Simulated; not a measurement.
# Photoemission of Si(111) with SiH2Cl on 25 % of the top atoms and H on the rest, part 2 of 2

What would XPS and angle-resolved spectra of Si(111) with SiH2Cl on 25 % of the top atoms and H on the rest look like?

DFT, PBE, plane-wave PAW, default files, scalar-relativistic.

So far: Starting point; Relaxation; Layer-resolved bands, DOS and potential.

**3. Layer-resolved bands, DOS and potential (continued)**

Sums over each group's atoms; a table of it gives point samples, which can step over narrow peaks. DOS of the group against E, zero at the valence-band maximum; 7 of 16 lines; values in states/eV:

| E (eV) | other layers: Si 3p | layer 2: Si 3p | middle: Si 3p | layer 3: Si 3p | layer 1: Si 3p | other layers: Si 3s | adsorbate: Cl 3p |
| --- | --- | --- | --- | --- | --- | --- | --- |
| -17 | 0 | 0 | 0 | 0 | 0 | 0 | 0 |
| -16 | 0 | 7.8e-4 | 5.0e-6 | 2.0e-5 | 0.00463 | 0 | 0.0119 |
| -15 | 0 | 0 | 0 | 0 | 0 | 0 | 0 |
| -14 | 0 | 0 | 0 | 0 | 0 | 0 | 0 |
| -13 | 0 | 0 | 0 | 0 | 0 | 0 | 0 |
| -12 | 3.8e-5 | 1.3e-5 | 0 | 0 | 2.5e-5 | 4.1e-4 | 0 |
| -11 | 0.0387 | 0.0207 | 0.0501 | 0.0516 | 0.0201 | 0.387 | 5.5e-4 |
| -10 | 0.553 | 0.320 | 0.205 | 0.206 | 0.237 | 1.96 | 0.0116 |
| -9 | 1.44 | 0.830 | 0.537 | 0.575 | 0.579 | 3.90 | 0.103 |
| -8 | 0.864 | 0.260 | 0.0814 | 0.428 | 0.333 | 1.66 | 0.242 |
| -7 | 0.0988 | 0.0788 | 0.0700 | 0.0422 | 0.0291 | 0.141 | 0.00688 |
| -6 | 0.753 | 0.284 | 0.759 | 0.784 | 0.510 | 0.651 | 0.0121 |
| -5 | 0.459 | 0.167 | 0.733 | 0.733 | 0.405 | 0.166 | 0.520 |
| -4 | 8.72 | 2.42 | 0.998 | 0.950 | 2.68 | 0.248 | 0.641 |
| -3 | 5.41 | 2.88 | 2.41 | 2.47 | 2.47 | 0.215 | 2.24 |
| -2 | 4.96 | 2.42 | 2.38 | 2.18 | 2.46 | 0.265 | 0.511 |
| -1 | 4.92 | 2.81 | 2.06 | 2.26 | 2.25 | 0.0712 | 0.185 |
| 0 | 0.507 | 0.136 | 0.307 | 0.326 | 0.260 | 2.1e-5 | 4.6e-4 |
| 1 | 0.172 | 0.0887 | 0.196 | 0.191 | 0.103 | 0.0972 | 6.1e-4 |
| 2 | 2.91 | 1.68 | 1.52 | 1.55 | 1.40 | 1.19 | 0.0636 |
| 3 | 2.57 | 1.39 | 2.15 | 2.18 | 1.32 | 0.973 | 0.0715 |
| 4 | 2.72 | 1.32 | 1.28 | 1.14 | 1.15 | 0.806 | 0.0786 |

This run's widths, added to any smearing of the DOS itself: Gaussian 0.3 eV, Lorentzian 0.2 eV plus 0.03 an eV of depth. The intensity by binding energy, zero at the valence-band maximum; values in % of the maximum within 13 eV:

| binding energy (eV) | 21.2 eV | 100 eV | 1486.7 eV | 5950 eV |
| --- | --- | --- | --- | --- |
| -1 | 0.886 | 1.27 | 1.50 | 0.856 |
| 0 | 2.75 | 5.86 | 6.18 | 2.57 |
| 1 | 18.6 | 34.2 | 33.4 | 13.2 |
| 2 | 36.9 | 60.5 | 61.9 | 27.3 |
| 3 | 82.8 | 88.1 | 82.3 | 36.0 |
| 4 | 61.1 | 61.0 | 61.4 | 31.6 |
| 5 | 48.8 | 46.0 | 50.5 | 32.6 |
| 6 | 16.4 | 24.2 | 57.8 | 52.3 |
| 7 | 11.9 | 18.5 | 50.1 | 47.4 |
| 8 | 15.2 | 22.6 | 61.6 | 59.5 |
| 9 | 15.4 | 30.3 | 98.0 | 97.8 |
| 10 | 8.06 | 19.8 | 71.4 | 72.5 |
| 11 | 3.20 | 9.74 | 38.2 | 39.4 |
| 12 | - | 2.41 | 8.62 | 8.79 |
| 13 | - | 1.33 | 3.89 | 3.90 |
| 14 | - | 1.67 | 4.37 | 4.42 |
| 15 | - | 5.85 | 14.6 | 15.0 |
| 16 | - | 23.7 | 58.8 | 60.8 |
| 17 | - | 2.75 | 6.82 | 7.00 |

Maxima picked by a test of local sharpness, so broad peaks and shoulders can be missing; peaks within 0.45 eV of a curve's cut are left out. Valence peaks, by row:

| photon energy (eV) | binding energy (eV) | height (% of the maximum within 13 eV) | main shell | its share (%) |
| --- | --- | --- | --- | --- |
| 21.2 | 8.438 | 17.96 | H 1s | 48.75 |
| 21.2 | 7.338 | 12.74 | H 1s | 55.03 |
| 21.2 | 6.488 | 20.37 | H 1s | 49.73 |
| 21.2 | 4.638 | 78.14 | Cl 3p | 60.65 |
| 21.2 | 3.688 | 77.19 | Cl 3p | 50.27 |
| 21.2 | 2.738 | 100 | Cl 3p | 65.05 |
| 100 | 15.79 | 28.74 | Cl 3s | 89.66 |
| 100 | 9.038 | 30.56 | Si 3s | 63.82 |
| 100 | 8.538 | 29.19 | Si 3s | 58.1 |
| 100 | 7.288 | 19.28 | Si 3s | 49.96 |
| 100 | 6.488 | 33.2 | Si 3p | 48.75 |
| 100 | 4.688 | 70.02 | Cl 3p | 58.04 |
| 100 | 3.688 | 77.32 | Si 3p | 48.58 |
| 100 | 2.738 | 100 | Cl 3p | 54.45 |
| 1487 | 15.79 | 71.16 | Cl 3s | 95.01 |
| 1487 | 9.088 | 100 | Si 3s | 89.35 |
| 1487 | 7.288 | 53.5 | Si 3s | 84.1 |
| 1487 | 6.538 | 86.45 | Si 3s | 79.39 |
| 1487 | 5.888 | 58.48 | Si 3s | 76.17 |
| 1487 | 4.688 | 60.33 | Cl 3p | 49.88 |
| 1487 | 3.638 | 76.38 | Si 3p | 42.79 |
| 1487 | 2.738 | 91.29 | Cl 3p | 44.16 |
| 5950 | 15.79 | 73.6 | Cl 3s | 96.26 |
| 5950 | 9.088 | 100 | Si 3s | 94.94 |
| 5950 | 7.288 | 51.2 | Si 3s | 93.41 |
| 5950 | 6.538 | 80.18 | Si 3s | 92.3 |
| 5950 | 5.888 | 52.61 | Si 3s | 90.88 |
| 5950 | 4.838 | 32.95 | Si 3s | 54.75 |
| 5950 | 3.638 | 39.45 | Si 3s | 52.4 |
| 5950 | 2.738 | 39.22 | Cl 3p | 34.28 |

The planar mean, electrostatic potential oscillates, so the rows of the table below give means over windows of 1 Å about each position, cut where the curve ends. Its maxima inside the range that stand out by 2 % of the span (Å: eV): 10.4: 2.14, 13.5: 2.11, 16.8: 2.42. Its minima: 8.9: -11.3, 12.0: -11.2, 15.2: -11.4, 18.3: 0.685.

From the valence-band maximum. Planar mean, electrostatic potential against z; means over each step:

| z (Å) | planar mean, electrostatic potential (eV) |
| --- | --- |
| 0 | 4.92 |
| 1 | 4.78 |
| 2 | 4.69 |
| 3 | 4.69 |
| 4 | 4.69 |
| 5 | 4.68 |
| 6 | 4.49 |
| 7 | 2.63 |
| 8 | -3.93 |
| 9 | -9.98 |
| 10 | -0.949 |
| 11 | -2.40 |
| 12 | -10.2 |
| 13 | -2.49 |
| 14 | -0.854 |
| 15 | -10.1 |
| 16 | -3.99 |
| 17 | 2.13 |
| 18 | 1.29 |
| 19 | 2.30 |
| 20 | 4.76 |
| 21 | 5.13 |
| 22 | 5.14 |
| 23 | 5.14 |
| 24 | 5.14 |
| 25 | 5.05 |

The intensity has structure finer than the step of the table below, so its rows give means over 0.5 eV, whole bins alone (the curve runs from -17.7 to 1.44 eV). Peaks (eV: height): Cl K-beta -4.66: 73.6, -2.76: 99.6; Cl K-beta, E along x -4.66: 80.9, -2.86: 78.7; Cl K-beta, E along y -2.76: 145; Cl K-beta, E along z -4.66: 74.0, -3.56: 90.9; Cl L2,3 -15.76: 99.0.

Shapes are the site's partial DOS without matrix elements, which overweights lines from ligand s bands. Table of intensity by emission energy less the core level's binding energy, zero at the valence-band maximum; means over each step; 7 of 10 lines; values in % of the unpolarised maximum:

| emission energy less the core level's binding energy (eV) | Cl K-beta | Cl K-beta, E along x | Cl K-beta, E along y | Cl K-beta, E along z | Cl L2,3 | Si K-beta | Si K-beta, E along x |
| --- | --- | --- | --- | --- | --- | --- | --- |
| -17.0 | 0.355 | 0.446 | 0.305 | 0.313 | 6.94 | 0.413 | 0.478 |
| -16.5 | 0.517 | 0.703 | 0.415 | 0.433 | 21.1 | 0.588 | 0.741 |
| -16.0 | 0.791 | 1.14 | 0.597 | 0.633 | 75.4 | 0.925 | 1.26 |
| -15.5 | 0.777 | 1.11 | 0.596 | 0.629 | 63.5 | 0.917 | 1.23 |
| -15.0 | 0.561 | 0.736 | 0.466 | 0.482 | 16.3 | 0.687 | 0.818 |
| -14.5 | 0.481 | 0.585 | 0.424 | 0.432 | 5.92 | 0.642 | 0.703 |
| -14.0 | 0.479 | 0.563 | 0.435 | 0.440 | 3.04 | 0.692 | 0.731 |
| -13.5 | 0.512 | 0.594 | 0.469 | 0.473 | 1.86 | 0.798 | 0.830 |
| -13.0 | 0.567 | 0.659 | 0.519 | 0.524 | 1.26 | 0.969 | 1.00 |
| -12.5 | 0.646 | 0.757 | 0.587 | 0.594 | 0.924 | 1.26 | 1.30 |
| -12.0 | 0.756 | 0.900 | 0.678 | 0.691 | 0.724 | 1.84 | 1.89 |
| -11.5 | 0.920 | 1.12 | 0.806 | 0.833 | 0.627 | 3.18 | 3.29 |
| -11.0 | 1.18 | 1.48 | 0.998 | 1.05 | 0.642 | 5.54 | 5.78 |
| -10.5 | 1.61 | 2.12 | 1.31 | 1.39 | 0.778 | 8.71 | 9.29 |
| -10.0 | 2.38 | 3.32 | 1.85 | 1.96 | 1.15 | 11.7 | 12.4 |
| -9.5 | 3.77 | 5.59 | 2.84 | 2.88 | 1.78 | 14.9 | 16.3 |
| -9.0 | 6.00 | 9.35 | 4.44 | 4.22 | 3.04 | 15.9 | 17.4 |
| -8.5 | 8.16 | 13.0 | 6.04 | 5.41 | 4.36 | 14.8 | 16.0 |
| -8.0 | 7.94 | 12.5 | 6.07 | 5.26 | 3.11 | 13.7 | 14.7 |
| -7.5 | 6.61 | 9.78 | 5.34 | 4.72 | 1.39 | 15.0 | 15.5 |
| -7.0 | 6.64 | 9.19 | 5.62 | 5.13 | 0.727 | 21.1 | 20.2 |
| -6.5 | 8.76 | 11.9 | 7.52 | 6.90 | 0.642 | 31.1 | 28.0 |
| -6.0 | 13.1 | 17.1 | 11.2 | 11.0 | 0.479 | 28.0 | 26.5 |
| -5.5 | 26.0 | 33.2 | 21.3 | 23.4 | 0.707 | 25.0 | 22.3 |
| -5.0 | 56.1 | 65.7 | 45.8 | 56.8 | 2.32 | 27.0 | 25.6 |
| -4.5 | 69.1 | 73.8 | 64.7 | 68.8 | 2.02 | 39.8 | 37.9 |
| -4.0 | 64.2 | 62.6 | 56.5 | 73.6 | 0.376 | 64.6 | 57.1 |
| -3.5 | 74.8 | 65.8 | 70.1 | 88.5 | 0.248 | 77.2 | 71.9 |
| -3.0 | 92.4 | 74.4 | 123 | 80.2 | 0.159 | 86.5 | 82.6 |
| -2.5 | 81.5 | 60.6 | 114 | 69.8 | 0.131 | 95.4 | 95.0 |
| -2.0 | 40.9 | 26.5 | 44.8 | 51.5 | 0.114 | 98.7 | 101 |
| -1.5 | 20.1 | 11.9 | 18.2 | 30.1 | 0.0980 | 85.6 | 84.5 |
| -1.0 | 11.8 | 6.63 | 9.52 | 19.2 | 0.0808 | 60.2 | 63.5 |
| -0.5 | 6.40 | 4.13 | 5.79 | 9.26 | 0.0599 | 32.9 | 40.1 |
| 0.0 | 3.91 | 2.86 | 3.93 | 4.94 | 0.0518 | 16.4 | 20.7 |
| 0.5 | 2.74 | 2.12 | 2.86 | 3.25 | 0.0458 | 7.02 | 8.20 |
| 1.0 | 2.07 | 1.65 | 2.19 | 2.37 | 0.0422 | 3.94 | 4.32 |

Window up to 4.8 eV. Shell moments, by row:

| element | shell | occupied states an atom | centre of occupied part (eV) | rms width of occupied part (eV) | centre up to the window's top (eV) | rms width up to the window's top (eV) |
| --- | --- | --- | --- | --- | --- | --- |
| Si | 3s | 1.169 | -7.969 | 2.336 | -4.925 | 5.35 |
| Si | 3p | 2.749 | -3.686 | 2.513 | -1.164 | 3.989 |
| Cl | 3s | 1.864 | -15.03 | 2.465 | -14.22 | 4.478 |
| Cl | 3p | 5.389 | -3.825 | 1.609 | -3.403 | 2.316 |
| H | 1s | 1.045 | -4.938 | 2.348 | -2.741 | 4.273 |

Shapes are the site's partial DOS without matrix elements, which overweights lines from ligand s bands. Emission peaks, by row:

| line | energy (eV) | height (%) |
| --- | --- | --- |
| Cl K-beta | -8.338 | 8.515 |
| Cl K-beta | -4.638 | 73.66 |
| Cl K-beta | -2.788 | 100 |
| Cl K-beta, E along x | -8.338 | 13.62 |
| Cl K-beta, E along x | -4.688 | 81.26 |
| Cl K-beta, E along x | -3.638 | 66.06 |
| Cl K-beta, E along x | -2.838 | 78.9 |
| Cl K-beta, E along y | -4.538 | 67.65 |
| Cl K-beta, E along y | -2.788 | 145.4 |
| Cl K-beta, E along z | -4.688 | 74.33 |
| Cl K-beta, E along z | -3.588 | 91.09 |
| Cl L2,3 | -15.79 | 100 |
| Si K-beta | -9.088 | 16.2 |
| Si K-beta | -6.488 | 32.69 |
| Si K-beta | -2.188 | 100 |
| Si K-beta, E along x | -9.088 | 17.74 |
| Si K-beta, E along x | -6.488 | 29.31 |
| Si K-beta, E along x | -2.188 | 104.4 |
| Si K-beta, E along y | -9.138 | 17.68 |
| Si K-beta, E along y | -6.488 | 29.36 |
| Si K-beta, E along y | -2.188 | 104.8 |
| Si K-beta, E along z | -9.038 | 13.23 |
| Si K-beta, E along z | -6.438 | 39.48 |
| Si K-beta, E along z | -5.338 | 31.35 |
| Si K-beta, E along z | -3.688 | 90.86 |
| Si K-beta, E along z | -2.788 | 100.7 |
| Si K-beta, E along z | -1.738 | 98.64 |
| Si L2,3 | -10.49 | 61.11 |
| Si L2,3 | -9.088 | 100 |
| Si L2,3 | -8.488 | 71.9 |
| Si L2,3 | -7.288 | 48.91 |
| Si L2,3 | -6.538 | 87.58 |
| Si L2,3 | -5.838 | 50.61 |
| Si L2,3 | -4.288 | 15.53 |
| Si L2,3 | -3.588 | 23.03 |

Recipe: projected DOS times atomic cross section and asymmetry factor (unpolarised light, 45° from the beam), occupied states only, Fermi edge at 300 K, a Lorentzian width of 0.2 eV growing by 0.03 eV per eV of binding energy, and a resolution of 0.3 eV. Each atom is damped by exp[−depth/(λ cos θ)], θ = 45° from the normal, λ from the universal curve. Curves are cut 10 eV under the photon energy, above any shell that the free atom's threshold puts out of reach, or at the lower edge of the window: 11.2 eV at 21.2 eV, 17.7 eV at 100 eV, 17.7 eV at 1486.7 eV and 17.7 eV at 5950 eV. Matrix elements of the solid and inelastic losses aren't modelled, nor non-dipole terms, which matter above 3 keV.

Share of each shell in the spectrum's area (%), by photon energy:

| shell | 21.2 eV | 100 eV | 1486.7 eV | 5950 eV |
| --- | --- | --- | --- | --- |
| Si 3s | 5.1 | 18.9 | 53.0 | 70.6 |
| Si 3p | 17.0 | 44.3 | 24.0 | 9.6 |
| Cl 3s | 0.0 | 7.3 | 11.4 | 14.9 |
| Cl 3p | 43.7 | 26.2 | 11.5 | 4.8 |
| H 1s | 34.2 | 3.2 | 0.1 | 0.0 |

Regions along c: top from 16.3 to 22.9 Å, middle from 10.4 to 15.5 Å, bottom from 3.0 to 9.2 Å. The top region begins above the slab's first layer, so it holds the added atoms alone, and the space between regions isn't listed.

The largest force component on a free atom is 0.028 eV/Å, so the atoms are at rest for these settings too.

**4. Core levels by total-energy differences**

XPS shifts tell sites apart. Each chosen atom gets a core hole in a self-consistent pass of its own.

Contents of input.yaml:

```yaml
crystal:
  lattice:
    - [7.6791796437, 0.0, 0.0]
    - [3.8395898218, 6.6503646517, 0.0]
    - [0.0, 0.0, 25.3684769138]
  atoms:
    - { symbol: Cl, position: [0.1172730831, 0.1277448735, 0.7444108984] }
    - { symbol: H, position: [0.7740611389, 0.076242032, 0.7247348475] }
    - { symbol: H, position: [0.0980608976, 0.7668041726, 0.7238644413] }
    - { symbol: Si_h, position: [-0.0130263998, -0.0189488927, 0.7062216989] }
    - { symbol: H, position: [0.5041618236, -0.0020742512, 0.6715094827] }
    - { symbol: H, position: [-0.0021309457, 0.5052077653, 0.6715064315] }
    - { symbol: H, position: [0.4998765163, 0.4995413807, 0.6720060196] }
    - { symbol: Si_h, position: [0.0002711912, -0.0001602418, 0.6135785936] }
    - { symbol: Si, position: [0.5012079372, -0.0003797609, 0.612331029] }
    - { symbol: Si, position: [-0.0003475633, 0.5013819203, 0.6123409705] }
    - { symbol: Si, position: [0.499896611, 0.4997930944, 0.6127257688] }
    - { symbol: Si, position: [0.833502853, 0.3333423822, 0.5825164717] }
    - { symbol: Si, position: [0.3333004756, 0.3332931793, 0.5821751135] }
    - { symbol: Si, position: [0.8338054626, 0.8338575714, 0.5813230612] }
    - { symbol: Si, position: [0.3335259682, 0.8332997721, 0.5823793125] }
    - { symbol: Si, position: [0.8336365833, 0.3328954791, 0.489216323] }
    - { symbol: Si, position: [0.3334107453, 0.3333424665, 0.4890353676] }
    - { symbol: Si, position: [0.833577764, 0.8335608954, 0.4884719751] }
    - { symbol: Si, position: [0.3331626071, 0.8334009923, 0.4891313814] }
    - { symbol: Si_h, position: [0.1667749266, 0.1666338271, 0.4575111725] }
    - { symbol: Si, position: [0.6665509089, 0.1670344269, 0.4573738402] }
    - { symbol: Si, position: [0.1670631143, 0.6664785829, 0.457365556] }
    - { symbol: Si, position: [0.666665518, 0.6663928149, 0.4575538656] }
    - { symbol: Si, position: [0.166666667, 0.166666667, 0.364379502] }
    - { symbol: Si, position: [0.666666667, 0.166666667, 0.364379502] }
    - { symbol: Si, position: [0.166666667, 0.666666667, 0.364379502] }
    - { symbol: Si, position: [0.666666667, 0.666666667, 0.364379502] }
    - { symbol: Si, position: [0.0, 0.0, 0.333484743] }
    - { symbol: Si, position: [0.5, 0.0, 0.333484743] }
    - { symbol: Si, position: [0.0, 0.5, 0.333484743] }
    - { symbol: Si, position: [0.5, 0.5, 0.333484743] }
    - { symbol: H, position: [0.0, 0.0, 0.275933002] }
    - { symbol: H, position: [0.5, 0.0, 0.275933002] }
    - { symbol: H, position: [0.0, 0.5, 0.275933002] }
    - { symbol: H, position: [0.5, 0.5, 0.275933002] }
kpoints:
  mp_grid: { grid: [3, 3, 1] }
scf:
  occupations: { method: fermi_dirac, width: 0.02 }
  n_extra_bands: 25
hamiltonian:
  xc: pbe
  pseudopotentials: { kind: paw }
output:
  forces: true
  write_potential: true
  volumetric_format: []
  core_levels:
    shells: { Si_h: "2p" }
    counted_from: conduction_bottom
    add_spin: false
efield:
  axis: 3
  dipole_correction: true
```

On the command line:

```sh
$ dft run input.yaml --threads 4 --pin off --max-ram 11264MiB --backend cpu --events-out ev --progress --plain --runs-dir out
```

The job ended after 2.2 min (4 threads of Arm Neoverse V1, shared host; peak memory 2.5 GiB).

Each level is the free energy with the hole less that without it. The electron stays in the lowest empty state, so these are excitation energies, not binding energies. The hole's nearest image is 7.7 Å away, and the holes carry no spin, so absolute levels are rough.

| atom | region | shell | level (eV) | shift (eV) | j lines (eV) | doubts |
| --- | --- | --- | --- | --- | --- | --- |
| Si4 | adsorbate | 2p | 101.49 | +1.56 | 101.90 / 101.29 | - |
| Si8 | layer 1 | 2p | 100.04 | +0.11 | 100.45 / 99.84 | - |
| Si20 | middle | 2p | 99.93 | +0.00 | 100.34 / 99.73 | - |

Levels of p, d and f shells are means over their two j lines, weighted by degeneracy; the splitting comes from the atom's own solve. Shifts count from the last listed atom of each element. With the electron kept in the cell, its attraction to the hole differs by site and enters these shifts.

The Si 2p lines of the listed atoms alone (other atoms of the cell aren't counted), as Gaussians 0.5 eV wide, no depth weighting. Table of intensity by Si 2p level; read off at these points:

| Si 2p level (eV) | intensity (%) |
| --- | --- |
| 98.80 | 0.00411 |
| 99.00 | 0.168 |
| 99.20 | 2.91 |
| 99.40 | 21.8 |
| 99.60 | 70.2 |
| 99.80 | 99.8 |
| 100.00 | 70.3 |
| 100.20 | 49.6 |
| 100.40 | 51.3 |
| 100.60 | 32.2 |
| 100.80 | 12.5 |
| 101.00 | 21.1 |
| 101.20 | 46.8 |
| 101.30 | 51.5 |
| 101.40 | 46.3 |
| 101.60 | 27.0 |
| 101.80 | 25.6 |
| 102.00 | 23.2 |
| 102.20 | 9.61 |
| 102.40 | 1.65 |
| 102.60 | 0.117 |
| 102.80 | 0.00342 |

**5. Summary of results**

| Property | Result |
| --- | --- |
| ionisation potential | 5.14 eV (upper face; lower face 4.69 eV) |
| electron affinity (Kohn–Sham) | 4.01 eV (slab's lowest empty level against the upper vacuum) |
| Si core shifts among the listed atoms, from the last listed one | +0.00 to +1.56 eV |

In words: The valence top of Si(111) with SiH2Cl on 25 % of the top atoms and H on the rest lies 5.14 eV (upper face; lower face 4.69 eV) below the vacuum and the lowest empty level 4.01 eV below the vacuum of the upper face. Only the strongest levels a point were stored, too few to count surface states. The upper face's value lies 0.45 eV above that of the hydrogen-covered lower face; the difference is the dipole step of the groups. Core shifts: Si +0.00 to +1.56 eV. Among the sites run, the most bound Si 2p level is that of Si4 (adsorbate), bonded to 2 H, 1 Cl and 1 Si; the least bound, 1.56 eV shallower, that of Si20 (middle), bonded to 4 Si. That is the order that electronegative neighbours give as a rule, though screening of the hole enters too. These are excitation energies with the electron kept in the cell, so its attraction to the hole, which differs by site, enters the order. At 21.2 eV the valence spectrum has its highest listed peaks within 10.8 eV at 2.7 eV (Cl 3p), 3.7 eV (Cl 3p) and 4.6 eV (Cl 3p). At 1486.7 eV the valence spectrum has its highest listed peaks within 13 eV at 2.7 eV (mixed, Cl 3p leading), 3.6 eV (mixed, Si 3p leading), 4.7 eV (mixed, Cl 3p leading), 6.5 eV (Si 3s) and 9.1 eV (Si 3s). The shell named is the one with most of the intensity, cross sections included, not always the one with most states there. In the main run, from 1486.7 eV towards hard X-rays the Si 3s share grows by 18 points, as its cross section falls more slowly with photon energy than those of the shells it gains on. The spectra rest on a 3×3×1 mesh, so closely spaced maxima can be ripples of the mesh. The slab's own atoms span 7.1 Å, so bulk bands appear as a few quantum-well levels, and states of the two faces can mix. The affinity uses the Kohn–Sham gap, which is too small, so the true affinity is lower and the true ionisation potential usually higher.

[Logs are printed without paths, hosts, clocks, repeated set-up lines and the standing remarks that a program may print on its own settings, such as how far it seeks lower states.]

[Hosts, paths, dates, database ids (printed as entryN), source tags and the programs' standing remarks are cut or masked in the printed files.]

[Maps of the electrostatic potential energy from the program leave out the sawtooth potential of an applied field or a dipole correction, so their vacuum need not be flat; work functions include it.]
